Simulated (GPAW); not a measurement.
**Quasiparticle gap of Zn2CdS3 (ordered alloy, started on the zincblende lattice) (P3m1) in GPAW**

How does a plane-wave GW calculation on Zn2CdS3 (ordered alloy, started on the zincblende lattice) (P3m1) run from the first input to the gap?

Calculated with GPAW 26.7.0; LDA and many-body steps on it, plane waves.

The structure was built from a prototype and need not be the compound's stable phase.

**1. The structure**

It takes space group P3m1 (No. 156, trigonal). Conventional cell: a = 3.832 Å, b = 3.832 Å, c = 9.505 Å, α = 90.00°, β = 90.00°, γ = 120.00°. Zn has 4 S at 2.28 to 2.32 Å nearest. S has 4 Zn at 2.29 to 2.32 Å nearest. Zn has 4 S at 2.29 to 2.33 Å nearest. Nearest to S lie 3 Zn at 2.33 Å and 1 Cd at 2.47 Å. Nearest to Cd lie 4 S at 2.44 to 2.47 Å. Nearest to S lie 1 Zn at 2.28 Å and 3 Cd at 2.44 Å. Farther neighbours and most contacts between anions are not listed.

The structure was relaxed with LDA. The structure type comes from a generator and need not be one that this composition takes. The runs that relaxed it are not among those shown.

**2. Ground state**

This step: GPAW 26.7.0; DFT, LDA, plane waves, PAW.

The ground-state density comes first.

Input file run.py:

```python
import json
import numpy as np
from gpaw.mpi import world
from ase import Atoms
from gpaw import GPAW, PW, FermiDirac

atoms = Atoms(['Zn', 'S', 'Zn', 'S', 'Cd', 'S'],
    cell=[[3.8319302579, 0.0000000000, 0.0000000000],
      [-1.9159651290, 3.3185489489, 0.0000000000],
      [0.0000000000, 0.0000000000, 9.5053501773]],
    scaled_positions=[[0.0000000000, 0.0000000000, 0.9906911127],
      [0.6666666667, 0.3333333333, 0.9157775607],
      [0.6666666667, 0.3333333333, 0.6748069508],
      [0.3333333333, 0.6666666667, 0.5991096429],
      [0.3333333333, 0.6666666667, 0.3392046642],
      [0.0000000000, 0.0000000000, 0.2304082114]],
    pbc=(True, True, True))
calc = GPAW(mode=PW(600),
    xc='LDA',
    kpts={'size': (6, 6, 4), 'gamma': True},
    occupations=FermiDirac(0.001),
    nbands=-9,
    convergence={'density': 1e-6, 'bands': -3},
    maxiter=100,
    txt='gs.txt')
atoms.calc = calc
res = {'energy': atoms.get_potential_energy()}
kpts = calc.get_ibz_k_points()
res['kpts'] = kpts
res['eigenvalues'] = [calc.get_eigenvalues(kpt=k) for k in range(len(kpts))]
res['n_electrons'] = calc.get_number_of_electrons()
calc.write('gs.gpw')

if world.rank == 0:
    with open('result.json', 'w') as f:
        json.dump(res, f, default=lambda x: x.tolist())
```

On the command line:

```
mpirun -n 4 gpaw python run.py
```

Numbers of over 12 decimals in the logs are rounded to 6 here.

Log:

```text
__  _  _
 | _ |_)|_||  |
 |__||  | ||/\| - 26.7.0

Input parameters:
  mode=PW(ecut=600.0),
  convergence={'density': 1e-06, 'bands': -3},
  kpts=MonkhorstPack(size=(6, 6, 4), gamma=True),
  maxiter=100,
  nbands=-9,
  occupations=Occupations(name='fermi-dirac', width=0.001, fixmagmom=False),
  xc=XC(name='LDA')
  [... matrices ...]
Diagonalizing LCAO Hamiltonian
Converting LCAO to pw mode

       Zn    S

         S   Zn

         Cd

       S

Atoms  # Å, Bohr magnetons
|   | symbol |         x |        y |        z |    initial magnetic moments |
| 0 |     Zn |  0.000000 | 0.000000 | 9.416866 | ( 0.0000,  0.0000,  0.0000) |
| 1 |      S |  1.915965 | 1.106183 | 8.704786 | ( 0.0000,  0.0000,  0.0000) |
| 2 |     Zn |  1.915965 | 1.106183 | 6.414276 | ( 0.0000,  0.0000,  0.0000) |
| 3 |      S | -0.000000 | 2.212366 | 5.694747 | ( 0.0000,  0.0000,  0.0000) |
| 4 |     Cd | -0.000000 | 2.212366 | 3.224259 | ( 0.0000,  0.0000,  0.0000) |
| 5 |      S |  0.000000 | 0.000000 | 2.190111 | ( 0.0000,  0.0000,  0.0000) |

Unit cell  # Å
| periodic |         x |        y |        z |  lengths |     angles |
|      yes |  3.831930 | 0.000000 | 0.000000 | 3.831930 |  90.000000 |
|      yes | -1.915965 | 3.318549 | 0.000000 | 3.831930 |  90.000000 |
|      yes |  0.000000 | 0.000000 | 9.505350 | 9.505350 | 120.000000 |

Number of symmetries: 6
Symmetry operations  # r_c * U_cc + t_c -> r_c
|   | kind |            matrix            |
| 0 |  σ   |  1, 1, 0,  0,-1, 0,  0, 0, 1 |
| 1 |  E   |  1, 0, 0,  0, 1, 0,  0, 0, 1 |
| 2 |  C3  |  0, 1, 0, -1,-1, 0,  0, 0, 1 |
| 3 |  σ   |  0,-1, 0, -1, 0, 0,  0, 0, 1 |
| 4 |  σ   | -1, 0, 0,  1, 1, 0,  0, 0, 1 |
| 5 |  C3  | -1,-1, 0,  1, 0, 0,  0, 0, 1 |

BZ-sampling:
  Number of BZ points: 144
  Number of IBZ points: 24

  Monkhorst-Pack size: [6, 6, 4]
  Monkhorst-Pack shift: [0.083333, 0.083333, 0.125]

K-points  # in reciprocal-cell coordinates
|     |                                coordinates |     weight |
|   0 | (  0.00000000,   0.00000000,   0.00000000) | 0.00694444 |
|   1 | (  0.00000000,   0.00000000,   0.25000000) | 0.01388889 |
|   2 | (  0.00000000,   0.00000000,   0.50000000) | 0.00694444 |
|   3 | (  0.16666667,   0.00000000,  -0.25000000) | 0.04166667 |
|   4 | (  0.16666667,   0.00000000,   0.00000000) | 0.04166667 |
|   5 | (  0.16666667,   0.00000000,   0.25000000) | 0.04166667 |
|   6 | (  0.16666667,   0.00000000,   0.50000000) | 0.04166667 |
|   7 | (  0.33333333,  -0.16666667,   0.00000000) | 0.04166667 |
|   8 | (  0.33333333,  -0.16666667,   0.25000000) | 0.08333333 |
|   9 | (  0.33333333,  -0.16666667,   0.50000000) | 0.04166667 |
| ... |                                            |            |
|  23 | (  0.50000000,   0.50000000,   0.50000000) | 0.02083333 |

Plane wave coefficients: 4082
Cutoff: 600.0 eV

Spin-components: 1 (collinear spins)
Bands:           36
Projectors:      33
Spin-degeneracy: 2
Datatype:        complex128

  Storage: CPU
  Wave functions: 56_166_912 bytes (14_041_728 per core)
  Projectors: 49_926_144 bytes (12_481_536 per core)
  [... matrices ...]
Parallelization:
  kpt:    4
  domain: 1
  band:   1

Density:
  Valence electrons: 54.0
  Components: 1
  Grid points: [24 24 54]
  Charge: 0.0  # |e|

Potential:
  Grid points: [24 24 54]

species:
  Zn:
    name:    Zinc
    Z:       30.0
    valence: 12
    core:    18
    charge:  0.0  # [|e|]
    compensation charges:
      type: gauss
      rc: 0.37  # [Å]
      lmax: 2
    cutoffs:
      filter: 2.14  # [Å]
      core: 2.28  # [Å]
    projectors
    | kind |    occ | energy [eV] | rcut [Å] |
    |   4s |  2.000 |      -6.218 |    1.286 |
    |   4p |  0.000 |      -1.230 |    1.270 |
    |   3d | 10.000 |     -10.426 |    1.180 |
    |    s |        |      20.994 |    1.286 |
    |    p |        |      25.981 |    1.270 |
    |    d |        |      16.786 |    1.180 |

    Using partial waves for Zn as LCAO basis

  S:
    name:    Sulfur
    Z:       16.0
    valence: 6
    core:    10
    charge:  0.0  # [|e|]
    compensation charges:
      type: gauss
      rc: 0.24  # [Å]
      lmax: 2
    cutoffs:
      filter: 1.77  # [Å]
      core: 1.66  # [Å]
    projectors
    | kind |    occ | energy [eV] | rcut [Å] |
    |   3s |  2.000 |     -17.278 |    0.974 |
    |   3p |  4.000 |      -7.106 |    0.979 |
    |    s |        |       9.933 |    0.974 |
    |    p |        |      20.105 |    0.979 |
    |    d |        |       0.000 |    0.900 |

    Using partial waves for S as LCAO basis

  Cd:
    name:    Cadmium
    Z:       48.0
    valence: 12
    core:    36
    charge:  0.0  # [|e|]
    compensation charges:
      type: gauss
      rc: 0.38  # [Å]
      lmax: 2
    cutoffs:
      filter: 2.12  # [Å]
      core: 2.62  # [Å]
    projectors
    | kind |    occ | energy [eV] | rcut [Å] |
    |   5s |  2.000 |      -5.950 |    1.191 |
    |   5p |  0.000 |      -1.328 |    1.228 |
    |   4d | 10.000 |     -11.904 |    1.164 |
    |    s |        |      21.261 |    1.191 |
    |    p |        |      25.883 |    1.228 |
    |    d |        |      15.307 |    1.164 |

    Using partial waves for Cd as LCAO basis

Reference energy: -282085.521890  # eV

eigensolver:
  PPCG
  Converge bands: -3
  niter=2

density mixing:
  MSR1-Mixer
  Pratt-step length: 0.05
  Maximum mixing coefficient: 0.75
  Old densities: 10
  SVD Regularization: 0.005
  Good broyden scale: 1.0
  Trust region scale: 1.0
  Backstep threshold: 4.0
  History deletion threshold: 6.0
  Fourier metric: weight=20.0, sigma=0.015

occupation numbers:
  Fermi-Dirac:
    width: 0.0010  # eV

poisson solver:
  ecut: 4800.0  # eV

xc functional:
  name: None

Initialization done in: 2.129 s

convergence criteria:
- Maximum integral of absolute [dens]ity change: 1e-06 electrons / valence electron
- Maximum [total energy] change in last 3 cyles: 0.0005 eV / valence electron
- Maximum integral of absolute [eigenst]ate change: 4e-08 eV^2 / valence electron
maximum number of iterations: 100

SCF iterations
|iter     |     time |      energy | eigst |  dens |
|iter:   1|  |  -25.247297 | +1.37 |       |
|iter:   2|  |  -25.055883 | +0.71 | -1.19 |
|iter:   3|  |  -24.119361 | +0.07 | -1.23 |
|iter:   4|  |  -24.102585 | -0.40 | -1.77 |
|iter:   5|  |  -24.092509c| -0.82 | -2.16 |
|iter:   6|  |  -24.089456c| -1.11 | -2.43 |
|iter:   7|  |  -24.089509c| -1.40 | -2.96 |
|iter:   8|  |  -24.089507c| -1.61 | -3.52 |
|iter:   9|  |  -24.089509c| -1.84 | -3.80 |
|iter:  10|  |  -24.089509c| -2.01 | -4.32 |
|iter:  11|  |  -24.089509c| -2.19 | -4.97 |
|iter:  12|  |  -24.089509c| -2.34 | -5.45 |
|iter:  13|  |  -24.089509c| -2.49 | -5.98 |
|iter:  14|  |  -24.089509c| -2.62 | -6.30c|
|iter:  15|  |  -24.089509c| -2.75 | -6.86c|
|iter:  16|  |  -24.089509c| -2.86 | -7.32c|
|iter:  17|  |  -24.089509c| -3.01 | -7.76c|
|iter:  18|  |  -24.089509c| -3.11 | -8.33c|
|iter:  19|  |  -24.089509c| -3.22 | -8.96c|
|iter:  20|  |  -24.089509c| -3.33 | -9.60c|
|iter:  21|  |  -24.089509c| -3.43 |-10.08c|
|iter:  22|  |  -24.089509c| -3.53 |-10.39c|
|iter:  23|  |  -24.089509c| -3.66 |-10.75c|
|iter:  24|  |  -24.089509c| -3.76 |-11.21c|
|iter:  25|  |  -24.089509c| -3.87 |-11.90c|
|iter:  26|  |  -24.089509c| -3.98 |-12.54c|
|iter:  27|  |  -24.089509c| -4.10 |-13.00c|
|iter:  28|  |  -24.089509c| -4.15 |-13.39c|
|iter:  29|  |  -24.089509c| -4.23 |-13.85c|
|iter:  30|  |  -24.089509c| -4.31 |-14.14c|
[...]
|iter:  56|  |  -24.089509c| -4.87 |-15.22c|
|iter:  57|  |  -24.089509c| -4.87 |-15.19c|
|iter:  58|  |  -24.089509c| -5.02 |-15.16c|
|iter:  59|  |  -24.089509c| -4.82 |-15.17c|
|iter:  60|  |  -24.089509c| -5.01 |-15.32c|
[... further lines of this kind ...]
|iter:  83|  |  -24.089509c| -7.73c|-15.09c|

Converged in 83 steps
SCF loop duration: 137.580 s (1.658 s/step)
Energy contributions relative to reference atoms: (reference = -282085.521890)
  [... matrices ...]
Energy contributions:
  Kinetic:          40.369314
  Coulomb:         -34.253920
  Zero:              0.153567
  External:          0.000000
  Xc:              -30.358471
  Entropy:          -0.000000
  Spinorbit:         0.000000
  ----------------------------
  Free energy:     -24.089509
  Extrapolated:    -24.089509

dipole moment: (-10.295357, -16.643501, 21.691914)  # |e|*Ang

Fermi level: 4.654
Eigenvalues  # (at kpt = [0.000, 0.000, 0.000])
| band index |      eig [eV] | occ [0-2] |
|          0 |        -9.203 |     2.000 |
|        ... |               |           |
|         19 |         0.072 |     2.000 |
|         20 |         3.160 |     2.000 |
|         21 |         3.160 |     2.000 |
|         22 |         3.479 |     2.000 |
|         23 |         3.479 |     2.000 |
|         24 |         4.022 |     2.000 |
|         25 |         4.268 |     2.000 |
|         26 |         4.268 |     2.000 |
|         27 |         5.674 |     0.000 |
[...]
|         31 |        10.246 |     0.000 |
|         32 |        10.246 |     0.000 |
|         33 |        10.665 |     0.000 |
|         34 |        11.202 |     0.000 |
|         35 |        11.567 |     0.000 |

Gap: 1.406 eV
Transition (v -> c):
  (s=0, k=0, n=26, [0.00, 0.00, 0.00]) -> (s=0, k=0, n=27, [0.00, 0.00, 0.00])
No difference between direct/indirect transitions
# Writing to gs.gpw (mode='')
  [... matrices ...]
```

The job ended after 2.4 min (4 MPI ranks of Arm Neoverse V1, shared host; peak memory 0.9 GiB).

This step gave:

```
total energy               : -24.09 eV
gap                        : 1.406 eV
k of the valence top       : 0, 0, 0
k of the conduction bottom : 0, 0, 0
least direct gap           : 1.406 eV
```

The gap is direct, at Γ.

**3. Empty states on the mesh, 3×3×2 mesh, 153 bands**

The sums over transitions need many empty states on a uniform mesh; this step solves for them.

Input file run.py:

```python
import json
import numpy as np
from gpaw.mpi import world
from gpaw import GPAW

calc = GPAW('gs.gpw').fixed_density(kpts={'size': (3, 3, 2), 'gamma': True},
    nbands=178,
    convergence={'bands': 153},
    txt='nscf.txt')
calc.write('full.gpw', mode='all')
res = {}
kpts = calc.get_ibz_k_points()
res['kpts'] = kpts
res['eigenvalues'] = [calc.get_eigenvalues(kpt=k) for k in range(len(kpts))]
res['n_electrons'] = calc.get_number_of_electrons()

if world.rank == 0:
    with open('result.json', 'w') as f:
        json.dump(res, f, default=lambda x: x.tolist())
```

On the command line:

```
mpirun -n 4 gpaw python run.py
```

Log:

```text
Diagonalizing LCAO Hamiltonian
Converting LCAO to pw mode
convergence criteria:
- Maximum integral of absolute [eigenst]ate change: 4e-08 eV^2 / valence electron
maximum number of iterations: 100

SCF iterations
|iter     |     time |      energy | eigst |  dens |
|iter:   1|  |             | +4.33 |       |
|iter:   2|  |             | +3.11 |       |
|iter:   3|  |             | +2.10 |       |
[...]
|iter:  17|  |             | -6.56 |       |
|iter:  18|  |             | -7.05 |       |
|iter:  19|  |             | -7.40c|       |
SCF steps: 19
  __  _  _
 | _ |_)|_||  |
 |__||  | ||/\| - 26.7.0

Input parameters:
  mode=PW(ecut=600.0),
  convergence={'bands': 153},
  gpts=array([24, 24, 54]),
  kpts=MonkhorstPack(size=(3, 3, 2), gamma=True),
  maxiter=100,
  nbands=178,
  occupations=Occupations(name='fermi-dirac', width=0.001, fixmagmom=False),
  parallel={},
  xc=XC(name='LDA')
# Writing to full.gpw (mode='all')
  [... matrices ...]

timing:  # [seconds]
  Total: 0.074  # ━━━━━━━━━━━━━━━━━━━━━━━━━━━━━━━━━━━━━━━━━━━━━━━━━━━━━━━━━━━
```

The job ended after 62 s (4 MPI ranks; peak memory 0.92 GiB; 4.1 min of CPU time).

Numbers from this step:

* gap: 1.406 eV
* k of the valence top: 0, 0, 0
* k of the conduction bottom: 0, 0, 0
* least direct gap: 1.406 eV
* k points computed: 6
* lowest point of the top converged band, above the valence top: 51.1172 eV

On this mesh the gap is 1.406 eV.

**4. Screening and self-energy, 3×3×2 mesh, 143 bands, screening to 65 eV**

Now the one-shot GW correction: screening in the RPA, then the self-energy of the levels asked for.

This step: G0W0 on LDA, plane waves, PAW.

Input file run.py:

```python
import json
import numpy as np
from gpaw.mpi import world
from gpaw.response.g0w0 import G0W0

gw = G0W0('full.gpw',
    filename='gw',
    kpts=[0],
    bands=(25, 29),
    ecut=65,
    nbands=143,
    integrate_gamma='WS',
    ppa=True)
gw.calculate()
res = {mode: {k: v for k, v in r.items() if k != 'sigma_eskwn'}
       for mode, r in gw.all_results.items()}

if world.rank == 0:
    with open('result.json', 'w') as f:
        json.dump(res, f, default=lambda x: x.tolist())
```

On the command line:

```
mpirun -n 4 gpaw python run.py
```

Log:

```text
Using integrator: PointIntegrator
FrequencyGridDescriptor(from 0.000+0.000j to 0.000+27.211j eV, 2 points)
Nonperiodic BCs:  [False False False]
Using integrator: PointIntegrator
FrequencyGridDescriptor(from 0.000+0.000j to 0.000+27.211j eV, 2 points)
Nonperiodic BCs:  [False False False]
  ___  _ _ _
 |   || | | |
 | | || | | |
 |__ ||_____|
 |___|

BZ k-points: Symmetries present (total): 6

  [... matrices ...]
18 k-points: 3 x 3 x 2 Monkhorst-Pack grid + [0.000000,0.000000,1/4]
6 k-points in the irreducible part of the Brillouin zone
       k-points in crystal coordinates                weights
   0:     0.00000000    0.00000000    0.00000000          1/18
   1:     0.00000000    0.00000000    0.50000000          1/18
   2:     0.33333333    0.00000000    0.00000000          6/18
   3:     0.33333333    0.00000000    0.50000000          6/18
   4:     0.33333333    0.33333333    0.00000000          2/18
   5:     0.33333333    0.33333333    0.50000000          2/18

Distributing spins, k-points and bands (1 x 1 x 4) over 4 processes
Number of blocks: 1

Quasi particle states:
k-points (IBZ indices): [0]
Band range: (25, 29)
  [... matrices ...]
Computational parameters:
Plane wave cut-off: 65 eV
Number of bands: 143
Coulomb cutoff: None
Broadening: 0.1 eV

fxc modes: GW
Kernel: RPA
Using Godby-Needs plasmon-pole approximation:
  Fitting energy: i*E0, E0 = 1.000 Hartree
Summing all q:

Calculating screened Coulomb potential
No Coulomb truncation
FrequencyGridDescriptor(from 0.000+0.000j to 0.000+27.211j eV, 2 points)
Removing empty qpoint cache files...

Calculating chi0 body with:
    Ground state adapter containing:
    Number of spins: 1
    Number of kpoints: 18
    Number of irreducible kpoints: 6
    Number of completely occupied states: 27
    Number of partially occupied states: 27
    Occupied states memory: 12.814453125 M / cpu

    Linear response parametrization:
    q_c: [0.0, 0.0, 0.0]
    Number of frequency points: 2
    Planewave cutoff: 65.0
    Number of bands: 143
    Number of planewaves: 151
    Broadening (eta): 1e-06
    comm.size: 4
    kncomm.size: 4
    blockcomm.size: 1

    Memory estimate of potentially large arrays:
        chi0_wGG: 0.695831 M / cpu
Integrating chi0 body.

Symmetries of q_c:
    Direct symmetries (Uq -> q): 6
    Indirect symmetries (TUq -> q): 6
In total 12 allowed symmetries.

  [... matrices ...]
6 groups of equivalent kpoints. 66.666667% reduction.

Integral kind: response function
Integrating chi0 head and wings.

Symmetries of q_c:
    Direct symmetries (Uq -> q): 6
    Indirect symmetries (TUq -> q): 6
In total 12 allowed symmetries.

  [... matrices ...]
6 groups of equivalent kpoints. 66.666667% reduction.

Integral kind: response function wings

Calculating chi0 body with:
    Ground state adapter containing:
    Number of spins: 1
    Number of kpoints: 18
    Number of irreducible kpoints: 6
    Number of completely occupied states: 27
    Number of partially occupied states: 27
    Occupied states memory: 12.814453125 M / cpu

[... the further q-points ...]

Results:
f:      Occupation numbers
eps:     KS-eigenvalues [eV]
vxc:     KS vxc [eV]
exx:     Exact exchange [eV]
sigma:   Self-energies [eV]
dsigma:  Self-energy derivatives
Z:       Renormalization factors
qp:      QP-energies [eV]

k-point 0 (0): (0.000, 0.000, 0.000)                GW
band       f     eps     vxc     exx   sigma  dsigma       Z      qp
                                                                   GW
  25   1.000   4.268 -19.242 -22.261   2.688  -0.270   0.787   4.008
  26   1.000   4.268 -19.242 -22.261   2.688  -0.270   0.787   4.008
  27   0.000   5.674 -13.849  -9.120  -3.504  -0.231   0.812   6.669
  28   0.000   7.013 -13.725  -8.526  -3.802  -0.235   0.810   8.145
```

Run time: 41 s. Hardware: 4 MPI ranks; peak memory 1.7 GiB.

This step gave:

```yaml
g0w0_gap_on_the_points_computed: 2.662 eV
least_direct_g0w0_gap_on_the_computed_points: 2.662 eV
z_at_the_valence_top: 0.7875
z_at_the_conduction_bottom: 0.8123
starting_gap_on_the_mesh: 1.406 eV
k_of_the_valence_top: 0, 0, 0
k_of_the_conduction_bottom: 0, 0, 0
```

The gap on the mesh goes from 1.41 eV to 2.66 eV, a correction of +1.26 eV.

Limits: finite bands, cutoff and mesh; no spin-orbit coupling; coarse k mesh. v1 is the top filled band, c1 the lowest empty one. The levels before and after the correction (eV, zero at the valence-band top of each column):

```csv
,conduction bottom,valence top
Kohn-Sham,1.41,0.00
G0W0,2.66,0.00
```

```csv
,level,energy (eV)
Kohn-Sham,Γ v2-v1,0.000
Kohn-Sham,Γ c1,1.406
Kohn-Sham,Γ c2,2.746
G0W0,Γ v2-v1,0.000
G0W0,Γ c1,2.662
G0W0,Γ c2,4.137
```

**5. Where the time went**

Times are wall times on 4 MPI ranks of Arm Neoverse V1, shared host, good to a factor of about two.

```csv
step,time,share,memory (GiB)
ground state,2.4 min,58 %,0.9
empty states on the mesh,62 s,25 %,0.92
screening and self-energy,41 s,17 %,1.7
```

**6. Summary of results**

| Quantity | Value |
| --- | --- |
| LDA gap | 1.41 eV, direct |
| G0W0 gap on the mesh | 2.66 eV |
| GW settings | 3×3×2 mesh, 143 bands, screening to 65 eV, Godby-Needs plasmon pole |
| known limits | not at the basis limit; no spin-orbit coupling; coarse k mesh |

What this shows: G0W0 moves the gap on the mesh from 1.41 eV to 2.66 eV (+1.26 eV), with Z of 0.79 and 0.81 at the edges. Only 1 of the mesh's irreducible points was corrected, so a valley elsewhere could overtake. The dearest step here is «ground state». Bands and cutoff are finite, so the gap is not at the basis limit. The miss can reach some tenths of an eV and take either sign; the mesh is an error of its own. These stock PAW sets were not made for GW. In the G0W0 run levels were corrected at 1 k point alone, so a gap called «on the mesh» is the least over those, and an edge elsewhere would be missed. The 3×3×2 mesh is coarse for this cell, which bears on the long-range parts of exchange and screening. The many-body steps are scalar-relativistic: spin-orbit coupling is not in them.

[Paths, hosts, dates, memory and timing lines, banners, echoed tables and standing remarks are left out of the program output.]

[Logs are printed without paths, hosts, clocks, repeated set-up lines and the standing remarks that a program may print on its own settings, such as how far it seeks lower states.]

[Runs of the session that timed out or met a known fault of the program may be left out.]

[Hosts, paths, dates, database ids (printed as entryN), source tags and the programs' standing remarks are cut or masked in the printed files.]
